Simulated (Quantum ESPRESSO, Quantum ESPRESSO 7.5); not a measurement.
**2H-WTe2, 1 layer: vacuum convergence**

Aim: how far one choice must go before the vacuum level and the energy of 2H-WTe2, 1 layer stand still, and what it costs.

Program: Quantum ESPRESSO 7.5. Level of theory: plane-wave DFT, PBE, PseudoDojo norm-conserving pseudopotentials. Results are calculated unless marked as measured.

**1. The structure**

The cell holds 3 atoms: 2 Te and 1 W. Its edges and angles: a = 3.550 Å, b = 3.550 Å, c = 27.984 Å, α = 90.0°, β = 90.0°, γ = 120.0°. It derives from WTe2. Vacuum lies along c.

**2. Ground state: 24 Å of vacuum**

The first run is the reference of the series.

File c0.in:

```
&control
  prefix = 'c0'
  outdir = './out'
  pseudo_dir = './pseudo'
  calculation = 'scf'
  tprnfor = .true.
/
&system
  ibrav = 0
  nat = 3
  ntyp = 2
  ecutwfc = 68
  ecutrho = 272
  occupations = 'smearing'
  smearing = 'fd'
  degauss = 0.004
/
&electrons
  conv_thr = 1e-07
  mixing_beta = 0.4
  electron_maxstep = 120
  mixing_mode = 'local-TF'
/
ATOMIC_SPECIES
  Te  127.6000  Te.dojo-sr-pbe-0.4.1-standard.upf
  W   183.8400  W.dojo-sr-pbe-0.4.1-standard.upf
CELL_PARAMETERS angstrom
  3.55000000000000 0.00000000000000 0.00000000000000
  -1.77500000000000 3.07439018343476 0.00000000000000
  0.00000000000000 0.00000000000000 27.98363184376602
ATOMIC_POSITIONS crystal
  Te  0.333333333333 0.666666666667 0.428822108117
  W   0.000000000000 0.000000000000 0.500000000000
  Te  0.333333333333 0.666666666667 0.571177891883
K_POINTS automatic
  12 12 1 0 0 0
```

On the command line:

```console
> OMP_NUM_THREADS=1 mpirun -n 4 pw.x -nk 4 -in c0.in > c0.out
```

The log of the run:

```text
Program PWSCF v.7.5 starts
[citation notice left out]

     Parallel version (MPI & OpenMP), running on       4 processor cores
     Number of MPI processes:                 4
     Threads/MPI process:                     1

     MPI processes distributed on     1 nodes
[...]
Current dimensions of program PWSCF are:
     Max number of different atomic species (ntypx) = 10
     Max number of k-points (npk) =  40000
     Max angular momentum in pseudopotentials (lmaxx) =  4
     Message from routine setup:
     using ibrav=0 with symmetry is DISCOURAGED, use correct ibrav instead

     K-points division:     npool     =       4
     Subspace diagonalization in iterative solution of the eigenvalue problem:
     a serial algorithm will be used

     G-vector sticks info
     --------------------
     sticks:   dense  smooth     PW     G-vecs:    dense   smooth      PW
     Sum         847     847    253               156487   156487   24377

     Using Slab Decomposition

     bravais-lattice index     =            0
     lattice parameter (alat)  =       6.7085  a.u.
     unit-cell volume          =    2061.0476 (a.u.)^3
     number of atoms/cell      =            3
     number of atomic types    =            2
     number of electrons       =        46.00
     number of Kohn-Sham states=           28
     kinetic-energy cutoff     =      68.0000  Ry
     charge density cutoff     =     272.0000  Ry
     scf convergence threshold =      1.0E-07
     mixing beta               =       0.4000
     number of iterations used =            8  local-TF  mixing
     Exchange-correlation= PBE
                           (   1   4   3   4   0   0   0)

     celldm(1)=   6.708528  celldm(2)=   0.000000  celldm(3)=   0.000000
     celldm(4)=   0.000000  celldm(5)=   0.000000  celldm(6)=   0.000000

     crystal axes: (cart. coord. in units of alat)
               a(1) = (   1.000000   0.000000   0.000000 )
               a(2) = (  -0.500000   0.866025   0.000000 )
               a(3) = (   0.000000   0.000000   7.882713 )

     reciprocal axes: (cart. coord. in units 2 pi/alat)
               b(1) = (  1.000000  0.577350 -0.000000 )
               b(2) = (  0.000000  1.154701  0.000000 )
               b(3) = (  0.000000 -0.000000  0.126860 )

     PseudoPot. # 1 for Te read from file:
     ./pseudo/Te.dojo-sr-pbe-0.4.1-standard.upf
     Pseudo is Norm-conserving + core correction, Zval = 16.0
     Generated using ONCVPSP code by D. R. Hamann
     Using radial grid of 1294 points,  6 beta functions with:
                l(1) =   0
                l(2) =   0
                l(3) =   1
                l(4) =   1
                l(5) =   2
                l(6) =   2

     PseudoPot. # 2 for W  read from file:
     ./pseudo/W.dojo-sr-pbe-0.4.1-standard.upf
     Pseudo is Norm-conserving + core correction, Zval = 14.0
     Generated using ONCVPSP code by D. R. Hamann
     Using radial grid of 1396 points,  8 beta functions with:
                l(1) =   0
                l(2) =   0
                l(3) =   1
                l(4) =   1
                l(5) =   2
                l(6) =   2
                l(7) =   3
                l(8) =   3

     atomic species   valence    mass     pseudopotential
     Te               16.00   127.60000     Te( 1.00)
     W                14.00   183.84000     W ( 1.00)

     12 Sym. Ops. (no inversion) found

   Cartesian axes

     site n.     atom                  positions (alat units)
         1        Te     tau(   1) = (  -0.0000000   0.5773503   3.3802817  )
         2        W      tau(   2) = (   0.0000000   0.0000000   3.9413566  )
         3        Te     tau(   3) = (  -0.0000000   0.5773503   4.5024315  )

     number of k points=    19  Fermi-Dirac smearing, width (Ry)=  0.0040
                       cart. coord. in units 2pi/alat
        k(    1) = (   0.0000000   0.0000000   0.0000000), wk =   0.0138889
        k(    2) = (   0.0000000   0.0962250   0.0000000), wk =   0.0833333
        k(    3) = (   0.0000000   0.1924501   0.0000000), wk =   0.0833333
        k(    4) = (   0.0000000   0.2886751   0.0000000), wk =   0.0833333
        k(    5) = (   0.0000000   0.3849002   0.0000000), wk =   0.0833333
        k(    6) = (   0.0000000   0.4811252   0.0000000), wk =   0.0833333
        k(    7) = (   0.0000000  -0.5773503   0.0000000), wk =   0.0416667
        k(    8) = (   0.0833333   0.1443376   0.0000000), wk =   0.0833333
        k(    9) = (   0.0833333   0.2405626   0.0000000), wk =   0.1666667
        k(   10) = (   0.0833333   0.3367877   0.0000000), wk =   0.1666667
[...]
k(   19) = (   0.3333333   0.5773503   0.0000000), wk =   0.0277778

     Dense  grid:   156487 G-vectors     FFT dimensions: (  36,  36, 288)

     Estimated max dynamical RAM per process >     239.43 MB

     Estimated total dynamical RAM >     843.09 MB

     Initial potential from superposition of free atoms

     starting charge      45.9991, renormalised to      46.0000

     negative rho (up, down):  1.331E-04 0.000E+00
     Starting wfcs are   28 randomized atomic wfcs

     total cpu time spent up to now is        3.8 secs

     per-process dynamical memory:   137.4 Mb

     Self-consistent Calculation

     iteration #  1     ecut=    68.00 Ry     beta= 0.40
     Davidson diagonalization with overlap
     ethr =  1.00E-02,  avg # of iterations =  3.2

     Threshold (ethr) on eigenvalues was too large:
     Diagonalizing with lowered threshold

     Davidson diagonalization with overlap
     ethr =  2.34E-04,  avg # of iterations =  3.7

     negative rho (up, down):  5.398E-07 0.000E+00

     total cpu time spent up to now is       16.2 secs

     total energy              =    -571.13658971 Ry
     estimated scf accuracy    <       0.13651606 Ry

     iteration #  2     ecut=    68.00 Ry     beta= 0.40
[...]
total energy              =    -571.11705494 Ry
     estimated scf accuracy    <       0.07479920 Ry

     iteration #  3     ecut=    68.00 Ry     beta= 0.40
[...]
total energy              =    -571.12367545 Ry
     estimated scf accuracy    <       0.00514404 Ry

     iteration #  4     ecut=    68.00 Ry     beta= 0.40
[...]
total energy              =    -571.12352655 Ry
     estimated scf accuracy    <       0.00331809 Ry

     iteration #  5     ecut=    68.00 Ry     beta= 0.40
[...]
total energy              =    -571.12319993 Ry
     estimated scf accuracy    <       0.00170137 Ry

     iteration #  6     ecut=    68.00 Ry     beta= 0.40
[...]
total energy              =    -571.12326969 Ry
     estimated scf accuracy    <       0.00069159 Ry

     iteration #  7     ecut=    68.00 Ry     beta= 0.40
[...]
negative rho (up, down):  9.048E-04 0.000E+00

[...]
total energy              =    -571.12322189 Ry
     estimated scf accuracy    <       0.00060830 Ry

     iteration #  8     ecut=    68.00 Ry     beta= 0.40
[...]
negative rho (up, down):  2.482E-03 0.000E+00

[...]
total energy              =    -571.12316287 Ry
     estimated scf accuracy    <       0.00051161 Ry

     iteration #  9     ecut=    68.00 Ry     beta= 0.40
[...]
negative rho (up, down):  5.331E-03 0.000E+00

[...]
total energy              =    -571.12320058 Ry
     estimated scf accuracy    <       0.00027192 Ry

     iteration # 10     ecut=    68.00 Ry     beta= 0.40
[...]
negative rho (up, down):  2.655E-03 0.000E+00

[...]
total energy              =    -571.12316931 Ry
     estimated scf accuracy    <       0.00006170 Ry

     iteration # 11     ecut=    68.00 Ry     beta= 0.40
[...]
negative rho (up, down):  1.271E-03 0.000E+00

[...]
total energy              =    -571.12317951 Ry
     estimated scf accuracy    <       0.00002032 Ry

     iteration # 12     ecut=    68.00 Ry     beta= 0.40
[...]
negative rho (up, down):  2.900E-04 0.000E+00

[...]
total energy              =    -571.12318162 Ry
     estimated scf accuracy    <       0.00000339 Ry

     iteration # 13     ecut=    68.00 Ry     beta= 0.40
[...]
negative rho (up, down):  7.736E-05 0.000E+00

[...]
total energy              =    -571.12318128 Ry
     estimated scf accuracy    <       0.00000067 Ry

     iteration # 14     ecut=    68.00 Ry     beta= 0.40
[...]
End of self-consistent calculation

          k = 0.0000 0.0000 0.0000 ( 19489 PWs)   bands (ev):

   -74.3757 -38.5471 -38.4521 -38.4521 -36.8566 -36.8566 -36.8533 -36.8533
   -36.8135 -36.8135 -36.8115 -36.8092 -36.8092 -36.8087 -12.8106 -12.0652
    -5.6196  -2.5879  -1.3787  -1.3787  -1.0082  -0.6355  -0.6355   2.7203
     2.7203   2.7838   2.7838   3.3634

          k = 0.0000 0.0962 0.0000 ( 19493 PWs)   bands (ev):

   -74.3755 -38.5471 -38.4577 -38.4536 -36.8562 -36.8554 -36.8535 -36.8522
   -36.8137 -36.8134 -36.8112 -36.8093 -36.8091 -36.8080 -12.7144 -11.9932
    -5.5005  -2.6258  -1.6485  -1.3003  -0.9803  -0.7744  -0.7534   2.1764
     2.3329   2.6099   2.7923   3.6159

          k = 0.0000 0.1925 0.0000 ( 19445 PWs)   bands (ev):

   -74.3750 -38.5472 -38.4732 -38.4579 -36.8553 -36.8541 -36.8519 -36.8492
   -36.8141 -36.8125 -36.8122 -36.8086 -36.8076 -36.8061 -12.4339 -11.7838
    -5.1599  -2.7596  -2.3713  -1.2174  -1.1097  -1.0844  -0.9655   1.3688
     1.8683   2.2191   2.9360   3.9186

          k = 0.0000 0.2887 0.0000 ( 19479 PWs)   bands (ev):

   -74.3743 -38.5473 -38.4943 -38.4637 -36.8552 -36.8542 -36.8473 -36.8451
   -36.8146 -36.8144 -36.8111 -36.8081 -36.8045 -36.8034 -11.9970 -11.4610
    -4.6688  -3.3633  -3.1334  -1.8613  -1.4968  -1.0905  -0.7957   0.9962
     1.8409   1.8778   3.0461   4.2094

          k = 0.0000 0.3849 0.0000 ( 19523 PWs)   bands (ev):

   -74.3736 -38.5474 -38.5154 -38.4694 -36.8564 -36.8535 -36.8428 -36.8411
   -36.8167 -36.8151 -36.8095 -36.8076 -36.8012 -36.8006 -11.4660 -11.0784
    -4.6192  -3.9336  -3.8775  -2.1786  -1.8302  -1.2571  -0.5450   1.0983
     1.6406   2.1935   3.0930   4.0748

          k = 0.0000 0.4811 0.0000 ( 19562 PWs)   bands (ev):

   -74.3730 -38.5474 -38.5307 -38.4737 -36.8573 -36.8532 -36.8394 -36.8380
   -36.8184 -36.8154 -36.8082 -36.8072 -36.7986 -36.7986 -10.9747 -10.7403
    -5.4211  -4.5816  -3.6016  -2.2644  -2.0498  -1.2210  -0.4198   1.3905
     1.6411   2.5579   3.1007   3.2171

[...]
the Fermi energy is     0.2882 ev

!    total energy              =    -571.12318116 Ry
     estimated scf accuracy    <       0.00000002 Ry
     smearing contrib. (-TS)   =      -0.00000138 Ry
     internal energy E=F+TS    =    -571.12317977 Ry

     The total energy is F=E-TS. E is the sum of the following terms:
     one-electron contribution =   -3909.13582869 Ry
     hartree contribution      =    1951.93651119 Ry
     xc contribution           =    -131.49466688 Ry
     ewald contribution        =    1517.57080460 Ry

     convergence has been achieved in  14 iterations

     Forces acting on atoms (cartesian axes, Ry/au):

     atom    1 type  1   force =    -0.00000000    0.00000000    0.07454624
     atom    2 type  2   force =    -0.00000000    0.00000000    0.00000000
     atom    3 type  1   force =    -0.00000000    0.00000000   -0.07454624

     Total force =     0.105424     Total SCF correction =     0.000556

[...]
=------------------------------------------------------------------------------=
   JOB DONE.
=------------------------------------------------------------------------------=
```

Elapsed: 99 s, on 4 MPI ranks of Intel Xeon Platinum 8259CL at 2.50GHz (Skylake/Cascade Lake), shared host; peak memory 0.87 GiB.

This step gave:

| Item | Value |
| --- | --- |
| free energy | -7770.5267 eV |
| Fermi energy | 0.2882 eV |
| valence top, on the run's zero | -0.1350 eV |
| conduction bottom, on the run's zero | 0.7804 eV |
| gap by band count | 0.9154 eV |

The program's own clock; routines nest. Time by routine:

| routine | wall time (s) | calls |
| --- | --- | --- |
| PWSCF | 98.12 | 1 |
| electrons | 93.59 | 1 |
| c_bands | 61.01 | 15 |
| cegterg | 53.06 | 75 |
| h_psi | 46.67 | 412 |
| vloc_psi | 41.19 | 412 |
| fftw | 40.07 | 12228 |
| mix_rho | 18.74 | 15 |
| sum_band | 10.99 | 15 |
| ffts | 7.31 | 1410 |
| init_run | 3.7 | 1 |
| calbec | 2.95 | 432 |
| h_psi:calbec | 2.71 | 412 |
| init_us_2 | 2.44 | 160 |

The run needed 14 iterations to bring the estimated error under 1e-07 Ry; the largest force on any atom, held or free, is 1.92 eV/Å, so this geometry is far from relaxed and its levels are not those of the real material.

**3. Electrostatic potential**

The vacuum level is read from the electrostatic potential (plot_num = 11), averaged over planes.

File c0.pot.in:

```
&inputpp
  prefix = 'c0'
  outdir = './out'
  filplot = 'c0.pot.dat'
  plot_num = 11
/
```

On the command line:

```console
> OMP_NUM_THREADS=1 mpirun -n 4 pp.x -in c0.pot.in > c0.pot.out
```

The log of the run:

```text
[banner, memory and clock lines left out]
Program POST-PROC v.7.5 starts

          URL

     ./out/c0.save/

     IMPORTANT: XC functional enforced from input :
     Exchange-correlation= PBE
                           (   1   4   3   4   0   0   0)
     Any further DFT definition will be discarded
     Please, verify this is what you really want

     Calling punch_plot, plot_num =  11
     Writing data to file  c0.pot.dat
     Message from routine chdens:
     namelist plot not found or invalid, exiting
```

Elapsed: 1.7 s, on 4 MPI ranks; peak memory 0.09 GiB; 5.9 s of CPU time.

Numbers from this step:

```
potential in the middle of the vacuum, over the valence top : 4.468 eV
```

Electrostatic potential energy of an electron; zero at the highest filled level of the SCF mesh. The potential energy, planar mean by z:

z (Å), potential energy, planar mean (eV) and a bar from the least value:
```
        0        4.5 ##############################
        1        4.5 ##############################
        2        4.5 ##############################
        3        4.5 ##############################
        4        4.5 ##############################
        5        4.5 ##############################
        6        4.5 ##############################
        7        4.5 ##############################
        8        4.5 ##############################
        9        4.5 ##############################
       10        4.2 ##############################
       11        0.6 ##########################
       12      -15.4 ############
       13       -2.6 ########################
       14      -28.5 
       15       -2.6 ########################
       16      -15.4 ############
       17        0.8 ###########################
       18        4.2 ##############################
       19        4.5 ##############################
       20        4.5 ##############################
       21        4.5 ##############################
       22        4.5 ##############################
       23        4.5 ##############################
       24        4.5 ##############################
       25        4.5 ##############################
       26        4.5 ##############################
       27        4.5 ##############################
```

Inside the slab this potential holds the local part of the pseudopotentials, which can be repulsive at the nuclei; only its value in the vacuum has a meaning of its own.

**4. SCF with pw.x: 18 Å of vacuum**

c2.in is the input of step 2 with these lines changed:

```diff
@@ -1,3 +1,3 @@
 &control
-  prefix = 'c0'
+  prefix = 'c2'
   outdir = './out'
@@ -29,7 +29,7 @@
   -1.77500000000000 3.07439018343476 0.00000000000000
-  0.00000000000000 0.00000000000000 27.98363184376602
+  0.00000000000000 0.00000000000000 21.98363184376602
 ATOMIC_POSITIONS crystal
-  Te  0.333333333333 0.666666666667 0.428822108117
+  Te  0.333333333333 0.666666666667 0.409395502252
   W   0.000000000000 0.000000000000 0.500000000000
-  Te  0.333333333333 0.666666666667 0.571177891883
+  Te  0.333333333333 0.666666666667 0.590604497748
 K_POINTS automatic
```

On the command line:

```console
> OMP_NUM_THREADS=1 mpirun -n 4 pw.x -nk 4 -in c2.in > c2.out
```

The log of the run:

```text
[banner, memory and clock lines left out]
Program PWSCF v.7.5 starts
[...]
Message from routine setup:
[...]
number of electrons       =        46.00
     number of Kohn-Sham states=           28
     kinetic-energy cutoff     =      68.0000  Ry
     charge density cutoff     =     272.0000  Ry
[...]
number of k points=    19  Fermi-Dirac smearing, width (Ry)=  0.0040
[...]
Dense  grid:   123045 G-vectors     FFT dimensions: (  36,  36, 225)
[...]
negative rho (up, down):  9.123E-05 0.000E+00
     Starting wfcs are   28 randomized atomic wfcs
[...]
negative rho (up, down):  3.920E-08 0.000E+00
[...]
estimated scf accuracy    <       0.13681019 Ry
[...]
estimated scf accuracy    <       0.07491022 Ry
[...]
estimated scf accuracy    <       0.00517234 Ry
[...]
estimated scf accuracy    <       0.00326134 Ry
[...]
estimated scf accuracy    <       0.00165480 Ry
[...]
estimated scf accuracy    <       0.00057993 Ry
[...]
negative rho (up, down):  7.092E-04 0.000E+00
[...]
estimated scf accuracy    <       0.00047654 Ry
[...]
negative rho (up, down):  1.582E-03 0.000E+00
[...]
estimated scf accuracy    <       0.00033584 Ry
[...]
negative rho (up, down):  1.661E-03 0.000E+00
[...]
estimated scf accuracy    <       0.00014518 Ry
[...]
negative rho (up, down):  4.394E-04 0.000E+00
[...]
estimated scf accuracy    <       0.00001105 Ry
[...]
negative rho (up, down):  5.580E-05 0.000E+00
[...]
estimated scf accuracy    <       0.00000161 Ry
[...]
negative rho (up, down):  1.614E-05 0.000E+00
[...]
estimated scf accuracy    <       0.00000036 Ry
[...]
the Fermi energy is     1.4691 ev
!    total energy              =    -571.12317604 Ry
     estimated scf accuracy    <       0.00000006 Ry
     smearing contrib. (-TS)   =      -0.00000138 Ry
     internal energy E=F+TS    =    -571.12317465 Ry
[...]
one-electron contribution =   -2693.28806699 Ry
     hartree contribution      =    1346.01343825 Ry
     xc contribution           =    -131.49495631 Ry
     ewald contribution        =     907.64641039 Ry
     convergence has been achieved in  13 iterations
[...]
Total force =     0.105280     Total SCF correction =     0.000139
[...]
```

Elapsed: 69 s, on 4 MPI ranks; peak memory 0.73 GiB; 4.6 min of CPU time.

Read from the output:

```
Fermi energy                         : 1.469 eV
valence top, on the run's zero       : 1.046 eV
conduction bottom, on the run's zero : 1.961 eV
gap by band count                    : 0.9155 eV
```

The program's own clock; routines nest. Time by routine:

| routine | wall time (s) | calls |
| --- | --- | --- |
| PWSCF | 67.88 | 1 |
| electrons | 64.89 | 1 |
| c_bands | 42.28 | 14 |
| cegterg | 37.25 | 70 |
| h_psi | 32.22 | 381 |
| vloc_psi | 28.18 | 381 |
| fftw | 27.81 | 11530 |
| mix_rho | 12.76 | 14 |
| sum_band | 7.85 | 14 |
| ffts | 5.37 | 1218 |
| init_run | 2.34 | 1 |
| calbec | 2.18 | 401 |
| h_psi:calbec | 1.99 | 381 |
| v_of_rho | 1.8 | 14 |

**5. Potential by pp.x**

File c2.pot.in:

```
&inputpp
  prefix = 'c2'
  outdir = './out'
  filplot = 'c2.pot.dat'
  plot_num = 11
/
```

On the command line:

```console
> OMP_NUM_THREADS=1 mpirun -n 4 pp.x -in c2.pot.in > c2.pot.out
```

The job ended after 1.3 s (4 MPI ranks; peak memory 0.12 GiB; 4.5 s of CPU time).

This step gave:

* potential in the middle of the vacuum, over the valence top: 4.470 eV

Counted from each run's own zero (the valence top), the vacuum level differs from the first run's by +2 meV.

(Continued in part 2 of 2.)

[Logs are printed without paths, hosts, clocks, repeated set-up lines and the standing remarks that a program may print on its own settings, such as how far it seeks lower states.]

[Hosts, paths, dates, database ids (printed as entryN), source tags and the programs' standing remarks are cut or masked in the printed files.]

[Maps of the electrostatic potential energy from the unnamed code leave out the sawtooth potential of an applied field or a dipole correction, so their vacuum need not be flat; planar profiles and work functions include it.]
